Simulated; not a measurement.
**TlBiTeS (built on the sites of a database entry of TlBiS2): from the cell to its phonons**

Task: relax TlBiTeS (built on the sites of a database entry of TlBiS2), then find its harmonic phonons.

Calculated with an electronic-structure code; DFT PBEsol, scalar-relativistic, plane waves, PAW.

The structure was built from a prototype and need not be the compound's stable phase.

## (1) The starting structure

Symmetry: R3m, No. 160, trigonal system. Conventional cell: a = 4.280 Å, b = 4.280 Å, c = 22.812 Å, α = 90.00°, β = 90.00°, γ = 120.00°. Tl has 3 Te at 3.30 Å and 3 S at 3.30 Å nearest. Nearest to Bi lie 3 Te at 2.95 Å and 3 S at 2.95 Å. Nearest to Te lie 3 Bi at 2.95 Å and 3 Tl at 3.30 Å. S has 3 Bi at 2.95 Å and 3 Tl at 3.30 Å nearest. Farther neighbours and most contacts between anions are not listed.

## (2) Coarse relaxation

The start is far from rest, so a relaxation with loose tolerances brings it close first.

Contents of input.yaml:

```yaml
crystal:
  lattice:
    - [2.14021, 1.23565, 7.6039]
    - [-2.14021, 1.23565, 7.6039]
    - [0.0, -2.4713, 7.6039]
  atoms:
    - { symbol: Tl, position: [0.5, 0.5, 0.5] }
    - { symbol: Bi, position: [0.0, 0.0, 0.0] }
    - { symbol: Te, position: [0.2624, 0.2624, 0.2624] }
    - { symbol: S, position: [0.7376, 0.7376, 0.7376] }
kpoints:
  mp_grid: { grid: [6, 6, 6] }
hamiltonian:
  xc: pbesol
scf:
  occupations: { method: gaussian, width: 0.1 }
output:
  forces: true
  stress: true
  eigenvalues: true
relax:
  adjacent_minimum: "off"
  f_tol: 0.05
  max_steps: 80
  cell: { stress_tol: 0.5 }
```

Command:

```
> dft run input.yaml --threads 8 --pin off --max-ram 14336MiB --backend cpu --events-out ev --progress --plain --runs-dir out
```

Numbers of over 12 decimals in the logs are rounded to 6 here.

Output:

```text
The last accepted step is kept in <dir> (removed where the run ends without a failure and the disk answers)
[...]
cell:  # Å, volume = 118.7644 Å³
    - [2.145123, 1.238487, 7.450605]
    - [-2.145123, 1.238487, 7.450605]
    - [-1.0054056189527949e-17, -2.476974, 7.450605]
  atoms:
    - { symbol: Tl, position: [0.488635, 0.488635, 0.488635] }
    - { symbol: Bi, position: [0.00873617, 0.00873617, 0.00873617] }
    - { symbol: Te, position: [0.260298, 0.260298, 0.260298] }
    - { symbol: S, position: [0.742330, 0.742330, 0.742330] }
[key lines of the parts left out:]
SCF converged after 4 iterations
Free energy (F): -31325.437773 eV
Fermi energy:    8.720913 eV
P = ⅓ Tr σ = 0.1011 GPa (1.011 kbar)
```

It took 8.6 s on 8 threads of AMD EPYC 9B14 (Zen 4), shared host; peak memory 0.65 GiB; 57 s of CPU time.

The steps of the relaxation:

```csv
step,energy less that of the first step (eV),largest force component (eV/Å),pressure (GPa),volume (Å³)
1,0.0000,2.0509,1.21,120.65
2,-0.2856,0.2344,-1.01,122.11
3,-0.3015,0.2061,-0.21,120.22
4,-0.3169,0.1632,0.38,118.17
5,-0.3261,0.0506,0.48,117.69
6,-0.3285,0.0134,0.10,118.76
7*,-0.3282,0.0133,0.10,118.76
```

Relaxation steps marked * repeat the geometry before them on a plane-wave basis chosen anew for their cell, so energy and pressure can jump there.

Forces are held to the 6 operations that the run works with; a distortion that breaks them can't arise in this run.

```csv
"conventional cell, symmetrised",before,after,change
a (Å),4.280,4.290,+0.2 %
b (Å),4.280,4.290,+0.2 %
c (Å),22.812,22.352,-2.0 %
volume (Å³/atom),30.16,29.69,-1.6 %
```

The atoms that moved most (Å, as changes of fractional coordinates times the final cell):

```csv
atom,dx,dy,dz,length
Tl1,0.000,0.000,-0.254,0.254
Bi2,0.000,0.000,0.195,0.195
S4,0.000,0.000,0.106,0.106
Te3,0.000,0.000,-0.047,0.047
```

This step gave:

| Quantity | Value |
| --- | --- |
| pressure | 0.1011 GPa |
| volume per atom | 29.69 Å³ |
| gap on the k-mesh | 0.2439 eV |
| direct gap on mesh | 0.2439 eV |

In this step the volume went from 30.16 to 29.69 Å³/atom.

## (3) Relaxation

Harmonic phonons are second derivatives at a point where the forces vanish, and they are wanted at zero stress, so atoms and cell are relaxed first.

Contents of input.yaml:

```yaml
crystal:
  lattice:
    - [2.1451225988, 1.2384871099, 7.4506052884]
    - [-2.1451225988, 1.2384871099, 7.4506052884]
    - [0.0, -2.4769742198, 7.4506052884]
  atoms:
    - { symbol: Tl, position: [0.4886354316, 0.4886354316, 0.4886354316] }
    - { symbol: Bi, position: [0.0087361659, 0.0087361659, 0.0087361659] }
    - { symbol: Te, position: [0.2602983988, 0.2602983988, 0.2602983988] }
    - { symbol: S, position: [0.7423300037, 0.7423300037, 0.7423300037] }
kpoints:
  mp_grid: { grid: [9, 9, 9] }
hamiltonian:
  xc: pbesol
scf:
  occupations: { method: gaussian, width: 0.01 }
output:
  forces: true
  stress: true
  eigenvalues: true
  write_density: true
  write_potential: true
  elf: true
  volumetric_format: npy
relax:
  adjacent_minimum: "off"
  f_tol: 0.005
  max_steps: 80
  cell: { stress_tol: 0.05 }
```

Output:

```text
[...]
Crystal: 4 atoms, lattice volume = 118.764 Å³
Basis set: ecut = 420 eV, 2299 PW (Γ), FFT grids on a1−a2, a2, −a2+a3, exchange–correlation on 60×108×60 points (8 copies of the dense FFT grid, shifted against one another)
Bands: 30, of which v1, the nominal top of the filled ones, is band 25 counted from 1 (24 counted from 0)
Symmetry: 6 space group operations
[...]
k-points: 85 of 729 (time reversal used)
[...]
SCF iter   1: F=—  HF=-31325.443157 eV  |F-HF|=—  |Δ(HF+E_count)|=         —  Δρ=3.43e-3  dr2=2.63e-2  ethr=1.77e-3  ⟨swp⟩=8.1  Hψ=12296  notcnv=0
[...]
SCF iter   7: F=-31325.432991 eV  HF=-31325.432991 eV  |F-HF|=1.91e-8  |Δ(HF+E_count)|=   3.80e-7  Δρ=3.56e-6  dr2=2.10e-8  ethr=2.00e-10  ⟨swp⟩=15.0  Hψ=22304  notcnv=0
SCF 1 converged in 7 iterations: F = -31325.432991 eV  dr2 = 2.10e-8
[...]
relax step   1: F+E_penalty+E_count = -31325.43299132 eV  Δ(F+E_penalty+E_count) = +0.000e0 eV  max|allowed force component| = 7.484e-3 eV/Å  Δτ_max = 0.0000 Å  P = +0.134 GPa  Ω = 118.764 Å³  (7 SCF iters, dr2 threshold 1.00e-7 eV, accepted)
Crystal: 4 atoms, lattice volume = 119.202 Å³
Basis set: ecut = 420 eV, 2317 PW (Γ), FFT grids on a1−a2, a2, −a2+a3, exchange–correlation on 60×108×60 points (8 copies of the dense FFT grid, shifted against one another)
[...]
SCF iter   5: F=-31325.433355 eV  HF=-31325.433355 eV  |F-HF|=8.91e-10  |Δ(HF+E_count)|=   1.15e-9  Δρ=3.62e-6  dr2=2.28e-8  ethr=3.40e-10  ⟨swp⟩=10.6  Hψ=19712  notcnv=0
SCF 2 converged in 5 iterations: F = -31325.433355 eV  dr2 = 2.28e-8
relax step   2: F+E_penalty+E_count = -31325.43335545 eV  Δ(F+E_penalty+E_count) = -3.641e-4 eV  max|allowed force component| = 2.452e-2 eV/Å  Δτ_max = 0.0030 Å  P = -0.039 GPa  Ω = 119.202 Å³  energy of the carried Pulay correction = -7.239e-5 eV  (5 SCF iters, dr2 threshold 1.70e-7 eV, accepted)
Crystal: 4 atoms, lattice volume = 119.582 Å³
Basis set: ecut = 420 eV, 2329 PW (Γ), FFT grids on a1−a2, a2, −a2+a3, exchange–correlation on 60×108×60 points (8 copies of the dense FFT grid, shifted against one another)
[...]
SCF iter   5: F=-31325.433396 eV  HF=-31325.433396 eV  |F-HF|=3.06e-9  |Δ(HF+E_count)|=   7.70e-8  Δρ=4.36e-6  dr2=2.42e-8  ethr=7.52e-11  ⟨swp⟩=11.8  Hψ=21589  notcnv=0
SCF 3 converged in 5 iterations: F = -31325.433396 eV  dr2 = 2.42e-8
relax step   3: F+E_penalty+E_count = -31325.43339635 eV  Δ(F+E_penalty+E_count) = -4.090e-5 eV  max|allowed force component| = 1.175e-2 eV/Å  Δτ_max = 0.0126 Å  P = -0.062 GPa  Ω = 119.582 Å³  energy of the carried Pulay correction = -1.350e-4 eV  (5 SCF iters, dr2 threshold 3.76e-8 eV, accepted)
[...]
relax step   4: F+E_penalty+E_count = -31325.43357226 eV  Δ(F+E_penalty+E_count) = -1.759e-4 eV  max|allowed force component| = 4.851e-3 eV/Å  Δτ_max = 0.0045 Å  P = -0.005 GPa  Ω = 119.335 Å³  energy of the carried Pulay correction = -9.421e-5 eV  (5 SCF iters, dr2 threshold 1.66e-8 eV, accepted)
[...]
SCF iter   6: F=-31325.433669 eV  HF=-31325.433669 eV  |F-HF|=0.00e0  |Δ(HF+E_count)|=  2.44e-10  Δρ=5.63e-8  dr2=4.64e-12  ethr=1.00e-12  ⟨swp⟩=6.6  Hψ=12720  notcnv=0
SCF 5 converged in 6 iterations: F = -31325.433669 eV  dr2 = 4.64e-12
relax step   5: F+E_penalty+E_count = -31325.43366898 eV  Δ(F+E_penalty+E_count) = -9.672e-5 eV  max|allowed force component| = 4.847e-3 eV/Å  Δτ_max = 0.0000 Å  P = -0.005 GPa  Ω = 119.335 Å³  stress off target by 8.73e-3 GPa  SCF on the basis re-selected at this cell (its energy is not comparable with the rows above)  (6 SCF iters)
basis re-selected at this cell: Δ(F+E_penalty+E_count) = -9.672e-5 eV, ΔP = -0.000 GPa vs the last step (what re-selecting the basis moved, of the pressure what is left beyond the Pulay correction that the steps carried, after the strain that the cell walked since its last selection, with what the two solves' SCF thresholds leave and, on support functions, any second-order correction that the steps lacked; it is no m [...]
SCF converged after 6 iterations
Free energy (F): -31325.433669 eV
[...]
Internal energy: -31325.433669 eV  (E = F + TS)
E sigma→0 (E₀):  -31325.433669 eV
Fermi energy:    8.668855 eV
[...]
--- Forces (eV/Å), atoms counted from 1 ---
  atom   1  Tl     0.00000000    -0.00000000    -0.00084275
  atom   2  Bi    -0.00000000     0.00000000     0.00484679
  atom   3  Te    -0.00000000     0.00000000    -0.00298171
  atom   4  S      0.00000000    -0.00000000    -0.00102203
  max |Σ_I F_I| component: 2.98e-7 eV/Å
--- Stress (GPa, compression-positive) ---
       -0.008735       0.000000       0.000000
        0.000000      -0.008735      -0.000000
        0.000000      -0.000000       0.002028
  P = ⅓ Tr σ = -0.0051 GPa (-0.051 kbar)
--- Band table (eV; the first three rows and the last of 85) ---
  k-point 0: bands = [... 21 lower, 6.4515, 7.5376, 7.5376, 8.5298, 8.8079, 9.9013, 9.9013, 13.4440, ... 1 higher]
  k-point 1: bands = [... 21 lower, 6.4613, 7.0294, 7.4260, 7.9411, 9.5389, 10.1749, 10.7392, 12.7127, ... 1 higher]
  k-point 2: bands = [... 21 lower, 6.2646, 7.1673, 7.1867, 7.6070, 10.0732, 10.6831, 10.7387, 12.6070, ... 1 higher]
  k-point 84: bands = [... 21 lower, 6.5276, 7.4728, 7.4802, 8.1863, 9.7421, 10.0814, 10.2643, 12.5512, ... 1 higher]
--- Relaxed structure (4 steps of the walk, 4 accepted, 1 SCFs on fresh bases) ---
[...]
cell:  # Å, volume = 119.3348 Å³
    - [2.142220, 1.236811, 7.506688]
    - [-2.142220, 1.236811, 7.506688]
    - [1.826426992998498e-18, -2.473623, 7.506688]
  atoms:
    - { symbol: Tl, position: [0.488523, 0.488523, 0.488523] }
    - { symbol: Bi, position: [0.00863029, 0.00863029, 0.00863029] }
    - { symbol: Te, position: [0.260680, 0.260680, 0.260680] }
    - { symbol: S, position: [0.742167, 0.742167, 0.742167] }
```

Run time: 16 s. Hardware: 8 threads; peak memory 0.77 GiB.

The steps of the relaxation:

```csv
step,energy less that of the first step (eV),largest force component (eV/Å),pressure (GPa),volume (Å³)
1,0.0000,0.0075,0.13,118.76
2,-0.0004,0.0245,-0.04,119.20
3,-0.0004,0.0117,-0.06,119.58
4,-0.0006,0.0049,0.00,119.33
5*,-0.0007,0.0048,-0.01,119.33
```

Relaxation steps marked * repeat the geometry before them on a plane-wave basis chosen anew for their cell, so energy and pressure can jump there.

The run keeps the 6 symmetry operations that it works with, so distortions that break them were not tested.

```csv
"conventional cell, symmetrised",before,after,change
a (Å),4.290,4.284,-0.1 %
b (Å),4.290,4.284,-0.1 %
c (Å),22.352,22.520,+0.8 %
volume (Å³/atom),29.69,29.83,+0.5 %
```

The relaxed structure:

```xyz
4
Lattice="2.1422 1.2368 7.5067 -2.1422 1.2368 7.5067 0.0000 -2.4736 7.5067" Properties=species:S:1:pos:R:3 pbc="T T T"
Tl    0.0000    0.0000   11.0016
Bi    0.0000    0.0000    0.1944
Te    0.0000    0.0000    5.8705
S     0.0000    0.0000   16.7136
```

This step gave:

- pressure: -0.005147 GPa
- gap on the k-mesh: 0.2780 eV
- volume per atom: 29.83 Å³
- direct gap on mesh: 0.2780 eV

Valence density in the ac plane of the conventional cell at fractional y = 0.333, with atoms of Tl and Bi and Te and S within 0.2 Å of it. It is the smooth field of the valence electrons, not physical close to the nuclei.

Ten steps, logarithmic in the rise over the least value, from '0' (0 e/Å³) to '9' (12 e/Å³), each cell a mean:
```
12221100000001
22222100000001
11111111111111
00000135676531
10001236787642
11111112233211
12221100000001
12221100000001
11111122343321
10001236999742
10001124666431
11111000111100
12221100000000
11211100000000
11111112343221
11011246888742
11111234666532
22222111111111
11111100000000
11111000000000
11211111111111
10001124444432
11011234444432
12221111222111
```
Columns run along a (4.3 Å), rows up along c (22.5 Å), edges of the conventional cell, whose origin can differ from the input's. Atoms in or near the plane, at fractional coordinates: Tl at (0.67, 0.82), Bi at (0.67, 0.34), Te at (0.67, 0.59), S at (0.67, 0.08).

Electrostatic potential energy in the ac plane of the conventional cell at fractional y = 0.333, with atoms of Tl and Bi and Te and S within 0.2 Å of it. With pseudopotentials it is smooth inside the atoms' cores, unlike the true potential.

Ten even steps from '0' (-35 eV) to '9' (13 eV), each cell a mean:
```
98889999999999
98889999999999
99999999999999
99999974222478
99999861000158
99999998877899
99999999999999
88888999999999
99889987777789
99999857999758
99999986777679
99999999999999
98889999999999
99999999999999
99999987666789
99999850000047
99999874322478
98889999999999
99999999999999
99999999999999
98889999999999
99999986333589
99999984222479
88888999999999
```
Columns run along a (4.3 Å; values clipped at the 3rd and 97th percentile), rows up along c (22.5 Å), edges of the conventional cell, whose origin can differ from the input's. Atoms in or near the plane, at fractional coordinates: Tl at (0.67, 0.82), Bi at (0.67, 0.34), Te at (0.67, 0.59), S at (0.67, 0.08).

ELF in the ac plane of the conventional cell at fractional y = 0.333, with atoms of Tl and Bi and Te and S within 0.2 Å of it. It is the smooth field of the valence electrons, not physical close to the nuclei.

Ten even steps from '0' (0.02) to '9' (0.80), each cell a mean:
```
45554310000012
77777531000025
46665321121112
11111244323443
11001344111343
35653212333222
45654210000012
23332211111112
32223466555665
62125764101367
31013576555676
22322123444321
22222100000001
34443210000002
46664333444332
21112344222453
44444344433444
77777632111235
45554320000013
22222100000001
23332123454321
21112589878995
31112699756996
23332234666532
```
Columns run along a (4.3 Å), rows up along c (22.5 Å), edges of the conventional cell, whose origin can differ from the input's. Atoms in or near the plane, at fractional coordinates: Tl at (0.67, 0.82), Bi at (0.67, 0.34), Te at (0.67, 0.59), S at (0.67, 0.08).

In this step the volume went from 29.69 to 29.83 Å³/atom.

## (4) Relaxing to small forces for the phonons

Phonons need a cell at rest on their own settings, so the relaxation is repeated with tight tolerances on forces and stress on the k mesh and occupations of the first response run.

input.yaml, the sections that differ from step 3:

```yaml
crystal:
  lattice:
    - [2.1422201976, 1.2368114077, 7.5066877036]
    - [-2.1422201976, 1.2368114077, 7.5066877036]
    - [0.0, -2.4736228155, 7.5066877036]
  atoms:
    - { symbol: Tl, position: [0.4885225271, 0.4885225271, 0.4885225271] }
    - { symbol: Bi, position: [0.0086302881, 0.0086302881, 0.0086302881] }
    - { symbol: Te, position: [0.2606803319, 0.2606803319, 0.2606803319] }
    - { symbol: S, position: [0.7421668528, 0.7421668528, 0.7421668528] }
scf:
  occupations: { method: fixed }
relax:
  adjacent_minimum: "off"
  f_tol: 0.001
  max_steps: 60
  cell: { stress_tol: 0.01 }
# kpoints, hamiltonian, output: as in step 3
```

Output:

```text
[...]
Crystal: 4 atoms, lattice volume = 119.335 Å³
Basis set: ecut = 420 eV, 2329 PW (Γ), FFT grids on a1−a2, a2, −a2+a3, exchange–correlation on 60×108×60 points (8 copies of the dense FFT grid, shifted against one another)
Bands: 30, of which v1, the nominal top of the filled ones, is band 25 counted from 1 (24 counted from 0)
Symmetry: 6 space group operations
[...]
--- Relaxed structure (3 steps of the walk, 3 accepted, 1 SCFs on fresh bases) ---
[...]
cell:  # Å, volume = 119.3118 Å³
    - [2.141925, 1.236641, 7.507311]
    - [-2.141925, 1.236641, 7.507311]
    - [0, -2.473282, 7.507311]
  atoms:
    - { symbol: Tl, position: [0.488524, 0.488524, 0.488524] }
    - { symbol: Bi, position: [0.00864872, 0.00864872, 0.00864872] }
    - { symbol: Te, position: [0.260661, 0.260661, 0.260661] }
    - { symbol: S, position: [0.742166, 0.742166, 0.742166] }
[key lines of the parts left out:]
SCF converged after 7 iterations
Free energy (F): -31325.433672 eV
Fermi energy:    8.533437 eV
P = ⅓ Tr σ = 0.0004 GPa (0.004 kbar)
```

Run time: 13 s. Hardware: 8 threads; peak memory 0.78 GiB; 96 s of CPU time.

Little changed from the start: no atom moved by 0.005 Å and no cell edge by 0.1 %.

Numbers from this step:

| Item | Value |
| --- | --- |
| pressure | 3.53e-4 GPa |
| gap on the k-mesh | 0.2786 eV |
| direct gap on mesh | 0.2786 eV |

ELF in the ac plane of the conventional cell at fractional y = 0.000, with atoms of Tl and Bi and Te and S within 0.2 Å of it. It is the smooth field of the valence electrons, not physical close to the nuclei.

Ten even steps from '0' (0.02) to '9' (0.80), each cell a mean:
```
34444444444443
11246777775321
00123455543100
00001222221000
54311233321235
79984111136998
57985211137996
65432333322356
00013455542100
00136788775200
21123566642112
23432111123443
12443100123431
33222456532223
00013456542000
11112233321111
56664322235665
01467511367630
55675210146765
44322233221234
00011222221000
00012344431000
44323466543334
22443211124532
```
Columns run along a (4.3 Å), rows up along c (22.5 Å), edges of the conventional cell, whose origin can differ from the input's. Atoms in or near the plane, at fractional coordinates: Tl at (0.00, 0.49), Bi at (0.00, 0.01), Te at (0.00, 0.26), S at (0.00, 0.74).

Valence density in the ac plane of the conventional cell at fractional y = 0.000, with atoms of Tl and Bi and Te and S within 0.2 Å of it. It is the smooth field of the valence electrons, not physical close to the nuclei.

Values in e/Å³, 24 rows by 14 columns, each cell a mean:
```
 3  2  1  0  0  0  0  0  0  0  0  1  1  2
 0  0  0  0  0  0  0  0  0  0  0  0  0  0
 0  0  0  0  0  0  0  0  0  0  0  0  0  0
 0  0  0  0  0  0  0  0  0  0  0  0  0  0
 0  0  0  0  0  0  0  0  0  0  0  0  0  0
 1  1  1  0  0  0  0  0  0  0  0  0  1  1
 1  1  1  0  0  0  0  0  0  0  0  1  1  1
 0  0  0  0  0  0  0  0  0  0  0  0  0  0
 0  0  0  0  0  0  0  0  0  0  0  0  0  0
 0  0  0  0  0  0  0  0  0  0  0  0  0  0
 0  0  0  0  0  0  0  0  0  0  0  0  0  0
 3  2  1  0  0  0  0  0  0  0  0  1  1  3
 6  4  2  1  0  0  0  0  0  0  0  1  3  5
 0  0  0  0  0  0  0  0  0  0  0  0  0  0
 0  0  0  0  0  0  0  0  0  0  0  0  0  0
 0  0  0  0  0  0  0  0  0  0  0  0  0  0
 1  1  0  0  0  0  0  0  0  0  0  0  0  1
12  7  2  1  0  0  0  0  0  0  0  1  4 10
 3  2  1  0  0  0  0  0  0  0  0  0  1  2
 0  0  0  0  0  0  0  0  0  0  0  0  0  0
 0  0  0  0  0  0  0  0  0  0  0  0  0  0
 0  0  0  0  0  0  0  0  0  0  0  0  0  0
 1  1  0  0  0  0  0  0  0  0  0  0  0  1
 6  5  2  1  0  0  0  0  0  0  0  1  3  6
```
Columns run along a (4.3 Å), rows up along c (22.5 Å), edges of the conventional cell, whose origin can differ from the input's. Atoms in or near the plane, at fractional coordinates: Tl at (0.00, 0.49), Bi at (0.00, 0.01), Te at (0.00, 0.26), S at (0.00, 0.74).

Electrostatic potential energy in the ac plane of the conventional cell at fractional y = 0.000, with atoms of Tl and Bi and Te and S within 0.2 Å of it. With pseudopotentials it is smooth inside the atoms' cores, unlike the true potential.

Values in eV, 24 rows by 14 columns, each cell a mean:
```
-23 -20 -10   2   8  10  10  10  10   9   6  -3 -16 -22
  9  10  10  11  10   8   7   6   7   9  10  11  10  10
 13  13  12  12  11  10   9   9  10  11  12  12  13  13
 13  12  12  12  11  10   9   8   9  10  11  12  12  13
 11  12  12  11  10   9   7   7   8   9  11  11  12  11
-18 -16  -4   7  11  11  11  11  11  11  10   3 -11 -18
-22 -23 -10   5  10  10  10  10  10  10   9   0 -18 -23
  9  10  10  10   9   7   5   4   6   8  10  10  10   9
 13  12  12  11  10   8   7   6   7   9  10  11  12  13
 13  13  12  11  10   8   7   6   7   9  11  12  12  13
  9  10  11  11  11  10  10   9  10  11  11  11  10  10
-26 -22 -11   3   9  11  12  12  12  10   7  -3 -17 -24
-33 -33 -24  -3   7  11  12  12  11  10   4 -12 -30 -34
  1   3   7  10  11  11  11  11  11  11  11   9   5   2
 12  12  12  12  11  10   9   9   9  10  11  12  12  12
 12  12  11  10   9   7   5   4   6   8  10  11  11  12
 -1   0   3   8   9   9   8   7   8   9   9   6   1  -1
 12  10  -4  -5   7  11  12  12  11   9   2  -9   4  12
  1  -1  -2   4  10  11  12  12  12  11   8   1  -2   0
 11  11  11  11  11  10   9   8   9  10  11  11  11  11
 12  12  12  11  10   9   7   7   8   9  11  11  12  12
 11  12  12  12  11  11  10  10  10  11  12  12  12  11
 -6  -3   3   8  10  11  11  11  11  10   9   6   0  -5
-35 -35 -28  -7   5  10  11  12  11   8   1 -17 -34 -35
```
Columns run along a (4.3 Å; values clipped at the 3rd and 97th percentile), rows up along c (22.5 Å), edges of the conventional cell, whose origin can differ from the input's. Atoms in or near the plane, at fractional coordinates: Tl at (0.00, 0.49), Bi at (0.00, 0.01), Te at (0.00, 0.26), S at (0.00, 0.74).

The largest force component left is 0.67 meV/Å and the pressure is 0.000 GPa, within the tolerances set. The cell now holds 29.83 Å³/atom.

(Part 1 of 2 ends here.)

[Logs are printed without paths, hosts, clocks, repeated set-up lines and the standing remarks that a program may print on its own settings, such as how far it seeks lower states.]

[Hosts, paths, dates, database ids (printed as entryN), source tags and the programs' standing remarks are cut or masked in the printed files.]
